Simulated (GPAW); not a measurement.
# 1T-SiO2 monolayer in an electric field

How does 1T-SiO2 monolayer screen a perpendicular field?

Method: GPAW, PAW setups; layer in a repeated cell with vacuum, relaxation of atoms and in-plane cell, in the first sound run; inputs show where later runs differ, in GPAW 26.7.0.

Most raw output is cut from this account.

### Step 1. Set-up

The cell holds 3 atoms: 2 O and 1 Si. Its edges and angles: a = 2.422 Å, b = 2.422 Å, c = 19.859 Å, α = 90.0°, β = 90.0°, γ = 120.0°. Vacuum lies along c.

### Step 2. Relaxation

Forces are removed first; all later runs use this geometry.

run.py

```python
import json
import numpy as np
from ase import Atoms
from ase.filters import FrechetCellFilter
from ase.optimize import BFGS
from gpaw import GPAW, PW

slab = Atoms(
    ['O', 'Si', 'O'],
    positions=[
        [1.21090, 0.69911, 9.00000],
        [0.00000, 0.00000, 9.92952],
        [-0.00000, 1.39823, 10.85904]],
    cell=[[2.4218, 0.0, 0.0], [-1.2109, 2.09734, 0.0], [0.0, 0.0, 19.859]],
    pbc=[True, True, True])

slab.calc = GPAW(mode=PW(600), xc='PBE', kpts={'size': (15, 15, 1), 'gamma': True},
                 occupations={'name': 'fermi-dirac', 'width': 0.05}, nbands='200%',
                 convergence={'density': 1e-05}, maxiter=200,
                 symmetry={'tolerance': 1e-3}, txt='slab.txt')
result = {}
# The in-plane cell is free; stress needs a cell that repeats along all three vectors
path = []
opt = BFGS(FrechetCellFilter(slab, mask=[1, 1, 0, 0, 0, 1]), maxstep=0.2)
opt.attach(lambda: path.append((slab.get_potential_energy(), slab.positions.tolist(), slab.get_forces().tolist())))
result['relaxed'] = bool(opt.run(fmax=0.02, steps=45))
result['path'] = path
result['cell'] = slab.cell.tolist()
print('in-plane lattice', slab.cell.cellpar().round(4)[[0, 1, 5]])
energy = slab.get_potential_energy()
fermi = slab.calc.get_fermi_level()
v = slab.calc.get_electrostatic_potential().mean((0, 1)) - fermi
n = slab.calc.get_pseudo_density().mean((0, 1))
L = slab.cell[2, 2]
z = np.arange(len(v)) * L / len(v)
low, high = slab.positions[:, 2].min(), slab.positions[:, 2].max()
below, above = np.interp([low - 6.8, high + 6.8], z, v)
slopes = [np.interp(x, z, np.gradient(v, z)) for x in (low - 6.8, high + 6.8)]
eps = np.array([[slab.calc.get_eigenvalues(k, s) for k in range(len(slab.calc.get_ibz_k_points()))]
                for s in range(slab.calc.get_number_of_spins())]) - fermi
top, bottom = eps[eps < 0].max(), eps[eps > 0].min()
dipole = slab.get_dipole_moment()[2]
print(f'energy {energy:.4f} eV, Fermi level {fermi:.4f} eV, dipole {dipole:.5f} e A')
print(f'potential 6.8 A off the faces, from the Fermi level: lower {below:.4f} eV, upper {above:.4f} eV')
print(f'slope of the potential there: lower {slopes[0]:.5f}, upper {slopes[1]:.5f} eV/A')
print(f'nearest levels on the mesh: {top:.4f} and {bottom:.4f} eV')
print('magnetic moment', round(slab.get_magnetic_moment(), 3))
result.update(energy=energy, fermi=fermi, dipole=dipole, below=below, above=above, slopes=slopes, edges=[top, bottom],
              z=z.tolist(), v=v.tolist(), n=n.tolist(), positions=slab.positions.tolist(),
              forces=slab.get_forces(apply_constraint=False).tolist(), moments=slab.get_magnetic_moments().tolist())
json.dump(result, open('result.json', 'w'))
```

Command:

```bash
> OMP_NUM_THREADS=1 OPENBLAS_NUM_THREADS=1 python run.py
```

It took 2.8 min on 1 thread of Arm Neoverse V1, shared host; peak memory 0.31 GiB.

Numbers from this step:

- dipole along the normal: 3.01e-4 e·Å
- levels nearest the Fermi level on the mesh: -3.359, 3.400 eV from the Fermi level

The electrostatic potential energy of an electron (without an applied field's), less the Fermi level, planar mean by z:

z (Å), electrostatic potential energy of an electron (without an applied field's), less the Fermi level, planar mean (eV) and a bar from the least value:
```
      0.0        5.7 ##############################
      0.5        5.7 ##############################
      1.0        5.7 ##############################
      1.5        5.7 ##############################
      2.0        5.7 ##############################
      2.5        5.7 ##############################
      3.0        5.7 ##############################
      3.5        5.7 ##############################
      4.0        5.7 ##############################
      4.5        5.7 ##############################
      5.0        5.7 ##############################
      5.5        5.7 ##############################
      6.0        5.7 ##############################
      6.5        5.7 ##############################
      7.0        5.7 ##############################
      7.5        5.6 ##############################
      8.0        4.9 #############################
      8.5        0.2 ########################
      9.0      -16.8 #######
      9.5      -16.2 #######
     10.0      -23.0 
     10.5      -14.9 ########
     11.0      -12.6 ###########
     11.5        2.6 ###########################
     12.0        5.2 ##############################
     12.5        5.6 ##############################
     13.0        5.7 ##############################
     13.5        5.7 ##############################
     14.0        5.7 ##############################
     14.5        5.7 ##############################
     15.0        5.7 ##############################
     15.5        5.7 ##############################
     16.0        5.7 ##############################
     16.5        5.7 ##############################
     17.0        5.7 ##############################
     17.5        5.7 ##############################
     18.0        5.7 ##############################
     18.5        5.7 ##############################
     19.0        5.7 ##############################
     19.5        5.7 ##############################
```

Table of pseudo valence density, planar mean by z:

```
z (Å)  pseudo valence density, planar mean (e/Å³)
  6.0                                      4.0e-5
  6.5                                      2.4e-4
  7.0                                     0.00147
  7.5                                     0.00956
  8.0                                      0.0672
  8.5                                       0.458
  9.0                                        1.19
  9.5                                       0.707
 10.0                                       0.389
 10.5                                       0.907
 11.0                                        1.08
 11.5                                       0.276
 12.0                                      0.0386
 12.5                                     0.00562
 13.0                                      8.8e-4
 13.5                                      1.4e-4
 14.0                                      2.4e-5
```

The relaxation lowered the energy of the cell by 1.79 eV (energies extrapolated to zero smearing; the optimiser's log prints free energies). The largest force left on a free atom is 0.0024 eV/Å.

### Step 3. The slab's potential

With the geometry fixed, the planar mean of the potential gives the vacuum level on each side.

This step: GPAW, PAW setups; slab in vacuum (GPAW 26.7.0).

run.py: that of step 2 with these lines changed.

```diff
@@ -3,4 +3,2 @@
 from ase import Atoms
-from ase.filters import FrechetCellFilter
-from ase.optimize import BFGS
 from gpaw import GPAW, PW
@@ -10,21 +8,14 @@
     positions=[
-        [1.21090, 0.69911, 9.00000],
-        [0.00000, 0.00000, 9.92952],
-        [-0.00000, 1.39823, 10.85904]],
-    cell=[[2.4218, 0.0, 0.0], [-1.2109, 2.09734, 0.0], [0.0, 0.0, 19.859]],
-    pbc=[True, True, True])
+        [1.34163, 0.77459, 9.00000],
+        [0.00000, 0.00000, 9.92810],
+        [0.00000, 1.54918, 10.85619]],
+    cell=[[2.68325, -0.0, 0.0], [-1.34163, 2.32377, 0.0], [0.0, 0.0, 19.8562]],
+    pbc=[True, True, False])
 
-slab.calc = GPAW(mode=PW(600), xc='PBE', kpts={'size': (15, 15, 1), 'gamma': True},
+slab.calc = GPAW(mode=PW(500), xc='PBE', kpts={'size': (15, 15, 1), 'gamma': True},
                  occupations={'name': 'fermi-dirac', 'width': 0.05}, nbands='200%',
                  convergence={'density': 1e-05}, maxiter=200,
+                 poissonsolver={'dipolelayer': 'xy'},
                  symmetry={'tolerance': 1e-3}, txt='slab.txt')
 result = {}
-# The in-plane cell is free; stress needs a cell that repeats along all three vectors
-path = []
-opt = BFGS(FrechetCellFilter(slab, mask=[1, 1, 0, 0, 0, 1]), maxstep=0.2)
-opt.attach(lambda: path.append((slab.get_potential_energy(), slab.positions.tolist(), slab.get_forces().tolist())))
-result['relaxed'] = bool(opt.run(fmax=0.02, steps=45))
-result['path'] = path
-result['cell'] = slab.cell.tolist()
-print('in-plane lattice', slab.cell.cellpar().round(4)[[0, 1, 5]])
 energy = slab.get_potential_energy()
```

Wall time 18 s (1 thread); peak memory 0.18 GiB.

Numbers from this step:

```yaml
dipole_along_the_normal: -6.84e-5 e·Å
levels_nearest_the_fermi_level_on_the_mesh: -1.737, 4.992 eV from the Fermi level
upper_work_function: 7.319 eV
lower_work_function: 7.318 eV
upper_ionisation_energy: 9.057 eV
```

Electrostatic potential energy of an electron (without an applied field's), less the Fermi level, planar mean against z:

```
z (Å)  electrostatic potential energy of an electron (without an applied field's), less the Fermi level, planar mean (eV)
  0.0                                                                                                                7.32
  0.5                                                                                                                7.32
  1.0                                                                                                                7.32
  1.5                                                                                                                7.32
  2.0                                                                                                                7.32
  2.5                                                                                                                7.32
  3.0                                                                                                                7.32
  3.5                                                                                                                7.32
  4.0                                                                                                                7.32
  4.5                                                                                                                7.32
  5.0                                                                                                                7.31
  5.5                                                                                                                7.31
  6.0                                                                                                                7.31
  6.5                                                                                                                7.31
  7.0                                                                                                                7.29
  7.5                                                                                                                7.19
  8.0                                                                                                                6.51
  8.5                                                                                                                1.84
  9.0                                                                                                               -15.2
  9.5                                                                                                               -14.6
 10.0                                                                                                               -21.3
 10.5                                                                                                               -13.3
 11.0                                                                                                               -10.9
 11.5                                                                                                                4.15
 12.0                                                                                                                6.85
 12.5                                                                                                                7.24
 13.0                                                                                                                7.30
 13.5                                                                                                                7.31
 14.0                                                                                                                7.31
 14.5                                                                                                                7.32
 15.0                                                                                                                7.32
 15.5                                                                                                                7.32
 16.0                                                                                                                7.32
 16.5                                                                                                                7.32
 17.0                                                                                                                7.32
 17.5                                                                                                                7.32
 18.0                                                                                                                7.32
 18.5                                                                                                                7.32
 19.0                                                                                                                7.32
 19.5                                                                                                                7.32
```

Pseudo valence density, planar mean against z:

```
z (Å)  pseudo valence density, planar mean (e/Å³)
    6                                      4.4e-5
    7                                     0.00146
    8                                      0.0687
    9                                        1.18
   10                                       0.385
   11                                        1.08
   12                                      0.0388
   13                                      8.8e-4
   14                                      2.6e-5
```

The layer is gapped, so the Fermi level lies somewhere inside the gap, set by smearing and numerics, and these work functions are no property of the material; the band edges below the vacuum level are. The potential is flat to 7.3e-4 eV/Å where it is read, so the vacuum is wide enough.

### Step 4. In a field

A uniform field along the normal polarises the slab; the atoms stay fixed, so this is the electronic response alone.

run.py: that of step 3 with these lines changed.

```diff
@@ -4,2 +4,3 @@
 from gpaw import GPAW, PW
+from gpaw.external import ConstantElectricField
 
@@ -18,2 +19,3 @@
                  poissonsolver={'dipolelayer': 'xy'},
+                 external=ConstantElectricField(-0.2, [0, 0, 1]),
                  symmetry={'tolerance': 1e-3}, txt='slab.txt')
```

Wall time 62 s (1 thread); peak memory 0.33 GiB.

This step gave:

```yaml
dipole_along_the_normal: -0.01892 e·Å
levels_nearest_the_fermi_level_on_the_mesh: -1.463, 5.255 eV from the Fermi level
potential_below_the_slab_the_applied_field_s_own_ramp_left_out: 7.319 eV from the Fermi level
potential_above_the_slab_the_applied_field_s_own_ramp_left_out: 7.868 eV from the Fermi level
```

Electrostatic potential energy of an electron (without an applied field's), less the Fermi level, planar mean against z:

z (Å), electrostatic potential energy of an electron (without an applied field's), less the Fermi level, planar mean (eV) and a bar from the least value:
```
      0.0        7.6 ##############################
      0.5        7.3 #############################
      1.0        7.3 #############################
      1.5        7.3 #############################
      2.0        7.3 #############################
      2.5        7.3 #############################
      3.0        7.3 #############################
      3.5        7.3 #############################
      4.0        7.3 #############################
      4.5        7.3 #############################
      5.0        7.3 #############################
      5.5        7.3 #############################
      6.0        7.3 #############################
      6.5        7.3 #############################
      7.0        7.3 #############################
      7.5        7.2 #############################
      8.0        6.5 #############################
      8.5        1.9 ########################
      9.0      -15.1 ######
      9.5      -14.4 #######
     10.0      -21.1 
     10.5      -12.9 ########
     11.0      -10.5 ###########
     11.5        4.7 ###########################
     12.0        7.4 #############################
     12.5        7.8 ##############################
     13.0        7.8 ##############################
     13.5        7.9 ##############################
     14.0        7.9 ##############################
     14.5        7.9 ##############################
     15.0        7.9 ##############################
     15.5        7.9 ##############################
     16.0        7.9 ##############################
     16.5        7.9 ##############################
     17.0        7.9 ##############################
     17.5        7.9 ##############################
     18.0        7.9 ##############################
     18.5        7.9 ##############################
     19.0        7.9 ##############################
     19.5        7.8 ##############################
```

Force by atom:

```
atom  x (eV/Å)  y (eV/Å)  z (eV/Å)   size
  O1    -0.001     0.001     0.072  0.072
 Si2     0.000     0.000    -0.164  0.164
  O3     0.001    -0.001     0.096  0.096
```

The dipole is now -0.0189 e Å, against -6.8e-5 in the run without a field.

### Step 5. Field on

run.py: that of step 4 with these lines changed.

```diff
@@ -19,3 +19,3 @@
                  poissonsolver={'dipolelayer': 'xy'},
-                 external=ConstantElectricField(-0.2, [0, 0, 1]),
+                 external=ConstantElectricField(-0.1, [0, 0, 1]),
                  symmetry={'tolerance': 1e-3}, txt='slab.txt')
```

Wall time 67 s (1 thread); peak memory 0.33 GiB.

This step gave:

```yaml
dipole_along_the_normal: -0.009459 e·Å
levels_nearest_the_fermi_level_on_the_mesh: -1.464, 5.263 eV from the Fermi level
potential_below_the_slab_the_applied_field_s_own_ramp_left_out: 7.455 eV from the Fermi level
potential_above_the_slab_the_applied_field_s_own_ramp_left_out: 7.730 eV from the Fermi level
```

Electrostatic potential energy of an electron (without an applied field's), less the Fermi level, planar mean against z:

z (Å), electrostatic potential energy of an electron (without an applied field's), less the Fermi level, planar mean (eV) and a bar from the least value:
```
        0        7.6 ##############################
        1        7.5 ##############################
        2        7.5 ##############################
        3        7.5 ##############################
        4        7.5 ##############################
        5        7.5 ##############################
        6        7.4 ##############################
        7        7.4 ##############################
        8        6.7 #############################
        9      -15.0 ######
       10      -21.1 
       11      -10.6 ###########
       12        7.3 ##############################
       13        7.7 ##############################
       14        7.7 ##############################
       15        7.7 ##############################
       16        7.7 ##############################
       17        7.7 ##############################
       18        7.7 ##############################
       19        7.7 ##############################
```

Force by atom:

```
atom  x (eV/Å)  y (eV/Å)  z (eV/Å)    size
  O1   -0.0015    0.0010    0.0306  0.0307
 Si2    0.0001    0.0000   -0.0819  0.0819
  O3    0.0014   -0.0010    0.0531  0.0531
```

The dipole is now -0.00946 e Å, against -6.8e-5 in the run without a field.

### Step 6. In a field

run.py: that of step 5 with these lines changed.

```diff
@@ -19,3 +19,3 @@
                  poissonsolver={'dipolelayer': 'xy'},
-                 external=ConstantElectricField(-0.1, [0, 0, 1]),
+                 external=ConstantElectricField(-0.05, [0, 0, 1]),
                  symmetry={'tolerance': 1e-3}, txt='slab.txt')
```

Elapsed: 66 s, on 1 thread; peak memory 0.33 GiB.

[end of part 1 of 2]

[Logs are printed without paths, hosts, clocks, repeated set-up lines and the standing remarks that a program may print on its own settings, such as how far it seeks lower states.]

[Hosts, paths, dates, database ids (printed as entryN), source tags and the programs' standing remarks are cut or masked in the printed files.]
